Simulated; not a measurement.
# 1T-ZrS2 monolayer in a perpendicular field

What dipole does a perpendicular field induce in the 1T-ZrS2 monolayer, and does the gap follow? A positive field points along +c.

Program: an electronic-structure code. Level of theory: plane-wave DFT, PBE-D3(BJ), built-in PAW (set soft_1); PAW set soft_1. Results are calculated unless marked as measured.

This is a report of a sequence of runs, with most program output left out.

## (1) The structure

The cell holds 3 atoms: 2 S and 1 Zr. Cell: a = 3.680 Å, b = 3.680 Å, c = 37.351 Å, α = 90.0°, β = 90.0°, γ = 120.0°. Vacuum lies along c.

## (2) Relaxing the slab

The starting cell is a guess, so the in-plane lattice and the atoms are relaxed first, with the slab cut off from its images along the normal.

Contents of input.yaml:

```yaml
crystal:
  lattice:
    - [3.68, 0.0, 0.0]
    - [-1.84, 3.1869734859, 0.0]
    - [0.0, 0.0, 37.3508041319]
  atoms:
    - { symbol: S, position: [0.6666666667, 0.3333333333, 0.4578214686] }
    - { symbol: Zr, position: [0.0, 0.0, 0.5] }
    - { symbol: S, position: [0.3333333333, 0.6666666667, 0.5421785314] }
  periodic: [true, true, false]
kpoints:
  mp_grid: { grid: [12, 12, 1] }
hamiltonian:
  xc: pbe
  dispersion: d3bj
  pseudopotentials: { kind: paw, paw: { folder: soft_1 } }
scf:
  occupations: { method: fermi_dirac, width: 0.05 }
  convergence: { dr2_threshold: 1.0e-09 }
relax:
  f_tol: 0.004
  max_steps: 90
  cell: {}
output:
  write_potential: true
  write_density: true
  volumetric_format: npy
```

Started as:

```sh
dft run input.yaml --threads 2 --pin off --max-ram 3072MiB --backend cpu --events-out ev --progress --plain --runs-dir out
```

It took 27 s on 2 threads of Arm Neoverse V1, shared host; peak memory 0.61 GiB.

Step by step:

| step | energy less that of the first step (eV) | largest force component (eV/Å) | volume (Å³) |
| --- | --- | --- | --- |
| 1 | 0.0000 | 1.3559 | 438.05 |
| 2 | -0.1287 | 0.8182 | 434.46 |
| 3 | -0.1861 | 0.0557 | 433.83 |
| 4 | -0.1872 | 0.0058 | 431.66 |
| 5 | -0.1874 | 0.0009 | 430.57 |
| 6* | -0.1873 | 0.0009 | 430.57 |

Relaxation steps marked * repeat the geometry before them on a plane-wave basis chosen anew for their cell, so energy and pressure can jump there.

The run keeps the 12 symmetry operations that it works with, so distortions that break them were not tested.

| cell as run | before | after | change |
| --- | --- | --- | --- |
| a (Å) | 3.680 | 3.648 | -0.9 % |
| b (Å) | 3.680 | 3.648 | -0.9 % |

The atoms that moved most (Å, along periodic axes as changes of fractional coordinates times the final cell, across vacuum about the mean position):

| atom | dx | dy | dz | length |
| --- | --- | --- | --- | --- |
| S1 | 0.000 | 0.000 | 0.117 | 0.117 |
| S3 | 0.000 | 0.000 | -0.117 | 0.117 |

Final coordinates:

```xyz
3
Lattice="3.6484 0.0000 0.0000 -1.8242 3.1596 0.0000 0.0000 0.0000 37.3508" Properties=species:S:1:pos:R:3
S     1.8242    1.0532   17.2166
Zr    0.0000    0.0000   18.6754
S     0.0000    2.1064   20.1342
```

The lattice constant a goes from 3.680 to 3.648 Å.

## (3) Atoms held, field 0

A sawtooth potential applies the field, turning back in the middle of the vacuum. With the dipole correction the typed value is the field outside the slab. The induced dipole is small, so the SCF threshold is tight.

The cell differs from the one that the last finished run ended in (c 37.351 → 20.918 Å).

Contents of input.yaml:

```yaml
crystal:
  lattice:
    - [3.6484391072, 0.0, 0.0]
    - [-1.8242195536, 3.159640951, 0.0]
    - [0.0, 0.0, 20.9175534608]
  atoms:
    - { symbol: S, position: [0.6666666667, 0.3333333333, 0.4302606429] }
    - { symbol: Zr, position: [0.0, 0.0, 0.5] }
    - { symbol: S, position: [0.3333333333, 0.6666666667, 0.5697393571] }
kpoints:
  mp_grid: { grid: [18, 18, 1] }
  band_path:
    path: [[0, 0, 0], [0.5, 0, 0], [0.33333333, 0.33333333, 0], [0, 0, 0]]
    npoints: 16
hamiltonian:
  xc: pbe
  dispersion: d3bj
  pseudopotentials: { kind: paw, paw: { folder: soft_1 } }
scf:
  occupations: { method: fermi_dirac, width: 0.02585 }
  convergence: { dr2_threshold: 1.0e-10 }
efield:
  axis: 3
  dipole_correction: true
  ramp_position: 0.97
  ramp_width: 0.06
  amplitude: 0
output:
  dos: { projected: true, e_range: [-6, 5] }
  write_potential: true
  write_density: true
  volumetric_format: npy
  elf: true
```

Elapsed: 14 s, on 2 threads; peak memory 0.48 GiB.

This step gave:

* gap on the k-mesh: 1.104 eV
* dipole along the normal: 5.85e-7 e·Å
* gap along the path: 1.104 eV
* smallest direct gap along the path: 1.682 eV
* ionisation energy, upper face: 6.403 eV
* electron affinity, upper face: 5.299 eV
* gap, the smaller of path and mesh: 1.104 eV

Running mean over a fixed 2.8 Å (it still follows the layers) of the planar mean; the ramp of the sawtooth is left out. The electron's electrostatic potential energy less the Fermi level by z:

| z (Å) | electron's electrostatic potential energy less the Fermi level (eV) |
| --- | --- |
| 3.0 | 5.86 |
| 3.5 | 5.86 |
| 4.0 | 5.86 |
| 4.5 | 5.86 |
| 5.0 | 5.86 |
| 5.5 | 5.86 |
| 6.0 | 5.84 |
| 6.5 | 5.73 |
| 7.0 | 5.21 |
| 7.5 | 3.60 |
| 8.0 | 1.45 |
| 8.5 | -0.851 |
| 9.0 | -3.87 |
| 9.5 | -6.92 |
| 10.0 | -8.39 |
| 10.5 | -8.63 |
| 11.0 | -8.27 |
| 11.5 | -6.50 |
| 12.0 | -3.33 |
| 12.5 | -0.431 |
| 13.0 | 1.82 |
| 13.5 | 3.93 |
| 14.0 | 5.36 |
| 14.5 | 5.76 |
| 15.0 | 5.84 |
| 15.5 | 5.86 |
| 16.0 | 5.86 |
| 16.5 | 5.86 |
| 17.0 | 5.86 |
| 17.5 | 5.86 |
| 18.0 | 5.86 |

The density of states has structure finer than the step of the table below, so its rows give means over 0.25 eV, whole bins alone (the curve runs from -6 to 2.55 eV). Peaks (eV: height): -3.740: 7.53, -3.550: 10.1, -3.020: 6.92, -2.910: 11.7, -2.770: 6.49, -2.610: 6.03, -0.980: 6.11.

Density of states against energy, zero at the Fermi level of the run, which the smearing sets inside the gap; means over each step:

| energy (eV) | density of states (states/eV a cell) |
| --- | --- |
| -5.00 | 0 |
| -4.75 | 0.755 |
| -4.50 | 1.23 |
| -4.25 | 2.11 |
| -4.00 | 2.70 |
| -3.75 | 4.00 |
| -3.50 | 4.58 |
| -3.25 | 1.35 |
| -3.00 | 6.42 |
| -2.75 | 4.86 |
| -2.50 | 4.07 |
| -2.25 | 1.39 |
| -2.00 | 1.85 |
| -1.75 | 3.58 |
| -1.50 | 3.53 |
| -1.25 | 2.25 |
| -1.00 | 2.37 |
| -0.75 | 0.397 |
| -0.50 | 0.0642 |
| -0.25 | 0 |
| 0.00 | 0 |
| 0.25 | 0 |
| 0.50 | 0.155 |
| 0.75 | 1.29 |
| 1.00 | 1.58 |
| 1.25 | 2.73 |
| 1.50 | 2.00 |
| 1.75 | 1.62 |
| 2.00 | 1.27 |
| 2.25 | 1.95 |

Projected DOS per atom over height of the atomic layer and energy from the Fermi level. Layers: S Zr S from below.

Ten even steps from '_' (0.00 states/eV) to '@' (1.85 states/eV), each cell a mean:
```
..%%..
__++__
__##__
..@@..
__++__
______
______
______
..__..
**__**
%%..%%
++..++
==::==
@@**@@
######
%%++%%
**++**
------
......
______
______
______
```
Columns: height of the atomic layer (Å) from 9 to 11.9; rows upwards: energy from the Fermi level (eV) from -5.96 to 2.5.

Electronic bands along the path, in eV, zero at the Fermi level of the run, which the smearing sets inside the gap:

| point | band 9 | band 10 | band 11 | band 12 | band 13 | band 14 | band 15 | band 16 |
| --- | --- | --- | --- | --- | --- | --- | --- | --- |
| Γ | -3.15 | -1.42 | -0.54 | -0.54 | 1.14 | 1.14 | 2.03 | 4.69 |
| halfway | -2.91 | -2.82 | -1.39 | -1.03 | 0.94 | 2.32 | 2.69 | 4.05 |
| M | -2.95 | -2.83 | -1.72 | -1.46 | 0.56 | 2.90 | 3.23 | 5.08 |
| halfway | -2.77 | -2.67 | -2.35 | -1.79 | 1.28 | 2.82 | 2.91 | 4.55 |
| K | -3.65 | -2.38 | -2.38 | -2.12 | 1.90 | 2.63 | 2.63 | 4.81 |
| halfway | -3.23 | -2.49 | -2.08 | -1.06 | 1.55 | 1.82 | 3.02 | 4.05 |
| Γ | -3.15 | -1.42 | -0.54 | -0.54 | 1.14 | 1.14 | 2.03 | 4.69 |

Electrostatic potential energy in the ca plane at fractional y = 0.000, with atoms of Zr within 0.2 Å of it. With pseudopotentials it is smooth inside the atoms' cores, unlike the true potential.

Values in eV, 6 rows by 16 columns, each cell a mean:
```
  4   4   4   4   4   4   3  -3 -35 -35  -3   3   4   4   4   4
  4   4   4   4   4   4   3  -1 -13 -13  -1   3   4   4   4   4
  4   4   4   4   4   4   2  -2  -2  -2  -2   2   4   4   4   4
  4   4   4   4   4   4   2  -2  -3  -3  -2   2   4   4   4   4
  4   4   4   4   4   4   3  -1 -22 -22  -1   3   4   4   4   4
  4   4   4   4   4   4   3  -3 -38 -38  -3   3   4   4   4   4
```
Columns run along c (16.0 Å, from fractional 0.08 to 0.85 of the cell; values clipped at the 3rd and 97th percentile), rows up along a (3.6 Å). Atoms in or near the plane, at fractional coordinates: Zr at (0.50, 0.00).

Valence density in the ca plane at fractional y = 0.000, with atoms of Zr within 0.2 Å of it. It is the smooth field of the valence electrons, not physical close to the nuclei.

Values in e/Å³, 6 rows by 16 columns, each cell a mean:
```
0.0 0.0 0.0 0.0 0.0 0.0 0.0 0.1 2.3 2.3 0.1 0.0 0.0 0.0 0.0 0.0
0.0 0.0 0.0 0.0 0.0 0.0 0.1 0.2 0.5 0.5 0.2 0.1 0.0 0.0 0.0 0.0
0.0 0.0 0.0 0.0 0.0 0.0 0.1 0.3 0.2 0.2 0.3 0.1 0.0 0.0 0.0 0.0
0.0 0.0 0.0 0.0 0.0 0.0 0.1 0.3 0.2 0.2 0.3 0.1 0.0 0.0 0.0 0.0
0.0 0.0 0.0 0.0 0.0 0.0 0.0 0.2 0.9 0.9 0.2 0.0 0.0 0.0 0.0 0.0
0.0 0.0 0.0 0.0 0.0 0.0 0.0 0.1 2.8 2.8 0.1 0.0 0.0 0.0 0.0 0.0
```
Columns run along c (16.0 Å, from fractional 0.08 to 0.85 of the cell), rows up along a (3.6 Å). Atoms in or near the plane, at fractional coordinates: Zr at (0.50, 0.00).

ELF in the ca plane at fractional y = 0.000, with atoms of Zr within 0.2 Å of it. It is the smooth field of the valence electrons, not physical close to the nuclei.

Values, 6 rows by 16 columns, each cell a mean:
```
0.00 0.00 0.00 0.00 0.00 0.00 0.05 0.11 0.61 0.61 0.11 0.05 0.00 0.00 0.00 0.00
0.00 0.00 0.00 0.00 0.00 0.03 0.29 0.53 0.29 0.29 0.53 0.29 0.03 0.00 0.00 0.00
0.00 0.00 0.00 0.00 0.00 0.09 0.56 0.78 0.42 0.42 0.78 0.56 0.09 0.00 0.00 0.00
0.00 0.00 0.00 0.00 0.00 0.08 0.50 0.75 0.34 0.34 0.75 0.50 0.08 0.00 0.00 0.00
0.00 0.00 0.00 0.00 0.00 0.02 0.19 0.37 0.41 0.41 0.37 0.19 0.02 0.00 0.00 0.00
0.00 0.00 0.00 0.00 0.00 0.00 0.03 0.08 0.59 0.59 0.08 0.03 0.00 0.00 0.00 0.00
```
Columns run along c (16.0 Å, from fractional 0.08 to 0.85 of the cell), rows up along a (3.6 Å). Atoms in or near the plane, at fractional coordinates: Zr at (0.50, 0.00).

The gap is 1.10 eV, with the valence edge 6.40 eV and the conduction edge 5.30 eV under the upper vacuum level.

## (4) Atoms held, field 0.1 V/Å

input.yaml, as its differences from that of step 3:

```diff
@@ -24,7 +24,6 @@
   dipole_correction: true
-  ramp_position: 0.97
-  ramp_width: 0.06
-  amplitude: 0
+  ramp_position: 0.9402
+  ramp_width: 0.1195
+  amplitude: 0.1
 output:
-  dos: { projected: true, e_range: [-6, 5] }
   write_potential: true
@@ -32,2 +31 @@
   volumetric_format: npy
-  elf: true
```

Wall time 15 s (2 threads); peak memory 0.45 GiB.

The dipole is 0.0302 e·Å, and the gap 1.104 eV.

## (5) Single point, field -0.1 V/Å

input.yaml, as its differences from that of step 4:

```diff
@@ -26,3 +26,3 @@
   ramp_width: 0.1195
-  amplitude: 0.1
+  amplitude: -0.1
 output:
```

The job ended after 15 s (2 threads; peak memory 0.46 GiB; 29 s of CPU time).

The dipole is -0.0302 e·Å, and the gap 1.104 eV.

## (6) Response, atoms held

This step: plane-wave DFT, PBE-D3(BJ), built-in PAW (set soft_1); response to a field along the normal, atoms held; PAW set soft_1.

The dipoles give the slope, and the difference of two potentials shows where the field is screened.

Numbers from this step:

```yaml
equivalent_conductor_thickness_p_eps_0ae: 4.734 Å
distance_between_the_outer_atoms: 2.918 Å
```

The dipole of the cell by applied field:

| applied field (V/Å) | dipole of the cell (e·Å) |
| --- | --- |
| -0.1000 | -0.0302 |
| 0.0000 | 5.8e-7 |
| 0.1000 | 0.0302 |

Local field over the applied field, running mean. From the potentials at -0.1 and 0.1 V/Å; running mean over 2.5 Å. The local field over applied field by z:

| z (Å) | local field over applied field |
| --- | --- |
| 4.5 | 0.999 |
| 5.0 | 0.998 |
| 5.5 | 0.993 |
| 6.0 | 0.978 |
| 6.5 | 0.937 |
| 7.0 | 0.844 |
| 7.5 | 0.691 |
| 8.0 | 0.515 |
| 8.5 | 0.339 |
| 9.0 | 0.192 |
| 9.5 | 0.104 |
| 10.0 | 0.0688 |
| 10.5 | 0.0606 |
| 11.0 | 0.0723 |
| 11.5 | 0.114 |
| 12.0 | 0.214 |
| 12.5 | 0.367 |
| 13.0 | 0.544 |
| 13.5 | 0.720 |
| 14.0 | 0.863 |
| 14.5 | 0.947 |
| 15.0 | 0.982 |
| 15.5 | 0.994 |
| 16.0 | 0.998 |
| 16.5 | 0.999 |

Electrons, planar mean, per unit field. Table of induced electron density by z:

| z (Å) | induced electron density (e/Å³ per V/Å) |
| --- | --- |
| 4.5 | 2.4e-6 |
| 5.0 | 8.5e-6 |
| 5.5 | 2.9e-5 |
| 6.0 | 9.6e-5 |
| 6.5 | 3.0e-4 |
| 7.0 | 8.4e-4 |
| 7.5 | 0.00210 |
| 8.0 | 0.00369 |
| 8.5 | 0.00268 |
| 9.0 | 6.0e-4 |
| 9.5 | 3.0e-4 |
| 10.0 | -6.0e-4 |
| 10.5 | 6.3e-5 |
| 11.0 | 5.6e-4 |
| 11.5 | -4.5e-4 |
| 12.0 | -7.5e-4 |
| 12.5 | -0.00312 |
| 13.0 | -0.00349 |
| 13.5 | -0.00183 |
| 14.0 | -7.1e-4 |
| 14.5 | -2.5e-4 |
| 15.0 | -7.9e-5 |
| 15.5 | -2.4e-5 |
| 16.0 | -6.9e-6 |
| 16.5 | -2.0e-6 |

The smaller of the gaps on the path and on the k-mesh, counted as 0 under 0.03 eV. The gap stays at 1.10 eV for applied field from -0.1 to 0.1 V/Å.

By hand: between -0.1 and 0.1 V/Å the dipole changes by 0.06032 e·Å, a slope of 0.3016 e·Å²/V. A perfect conductor of thickness t has p = ε₀AEt, so t = 180.95 × 0.3016 / 11.528 = 4.73 Å (e/ε₀ = 180.95 V·Å, A in Å²).

The induced dipole is that of a conductor 4.73 Å thick.

## (7) What came out

| Item | Value |
| --- | --- |
| gap without field | 1.10 eV |
| ionisation energy, upper face | 6.40 eV |
| electron affinity, upper face | 5.30 eV |
| equivalent conductor thickness, atoms held | 4.73 Å |

**Reading.** The induced dipole equals that of a perfect conductor 4.73 Å thick, while the outer atoms lie 2.92 Å apart; an out-of-plane ε follows only once a thickness t is chosen, by 1 − 1/ε = 4.73 Å / t. The gap stays within 0.01 eV of 1.10 eV over the fields run, up to 0.1 V/Å in size. Semilocal functionals give gaps that are too small, and excitons are not included. Spin-orbit coupling is left out.

[Logs are printed without paths, hosts, clocks, repeated set-up lines and the standing remarks that a program may print on its own settings, such as how far it seeks lower states.]

[Hosts, paths, dates, database ids (printed as entryN), source tags and the programs' standing remarks are cut or masked in the printed files.]

[Maps of the electrostatic potential energy from the program leave out the sawtooth potential of an applied field or a dipole correction, so their vacuum need not be flat; planar profiles and work functions include it.]
